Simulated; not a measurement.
# CdTe, zinc blende: band edges under a change of volume

How fast do the gaps move when the cell is scaled evenly? The geometries come from the semilocal relaxation.

Calculated with an electronic-structure code, HSE06, PAW files of the set soft_1, cutoff 600 eV, Fermi–Dirac smearing 0.02 eV, k-mesh 5×5×5, no spin polarisation, no spin-orbit coupling.

Reference cell, relaxed at zero pressure with PBEsol (F-43m): a = 4.5889 Å, b = 4.5889 Å, c = 4.5889 Å, α = 60.00°, β = 60.00°, γ = 60.00°.

```
atom       x       y       z
  Te  0.7500  0.7500  0.7500
  Cd  0.0000  0.0000  0.0000
```

Levels are read on the k-mesh and along lines from Γ to X = (0.5, 0, 0.5), L = (0.5, 0.5, 0.5), K = (0.375, 0.375, 0.75) and W = (0.5, 0.25, 0.75) in the reciprocal basis of this cell (the letters only name these points), and count from the highest filled level.

```
ln(V/V0)  gap (eV)  direct gap at Γ (eV)
 −0.0619     1.834                 1.834
 −0.0408     1.762                 1.762
 −0.0202     1.691                 1.691
  0.0000     1.622                 1.622
  0.0392     1.488                 1.488
  0.0583     1.423                 1.423
```

**Question.** Fit the direct gap at Γ and give it at ln(V/V0) = 0.0198, a row left out above.

A straight line through the 6 rows: the means are −0.004233 for ln(V/V0) and 1.6367 for the level, Σ(Δx)² = 0.01073 and ΣΔxΔy = −0.03671, so the slope is −0.03671/0.01073 = −3.4206 and the intercept 1.6367 − (−3.4206)(−0.004233) = 1.6222.

The slope is the volume deformation potential of this gap, −3.42 eV, as a mean over the range. The line gives 1.554 eV. The run itself gives 1.554 eV, so the estimate misses by 0.000 eV, a rounding's worth.

The gap is direct at Γ in every row. Spin-orbit coupling, left out here, splits the valence top by 0.1 eV or more with such elements and lowers the gap.

Measured cost of this study's runs, whether or not they are used above (CdTe, 2 atoms, cutoff 600 eV), all on 8 threads of Arm Neoverse V1, shared host:

| run | level | k-mesh | runs | wall time |
| --- | --- | --- | --- | --- |
| cell relaxation | PBEsol | 7×7×7 | 1 | 6.2 s |
| relaxation of atoms and bands | PBEsol | 7×7×7 | 7 | 3.4 to 4.8 s each |
| SCF and bands | HSE06 | 5×5×5 | 7 | 4.4 to 5.8 min each |

[Logs are printed without paths, hosts, clocks, repeated set-up lines and the standing remarks that a program may print on its own settings, such as how far it seeks lower states.]
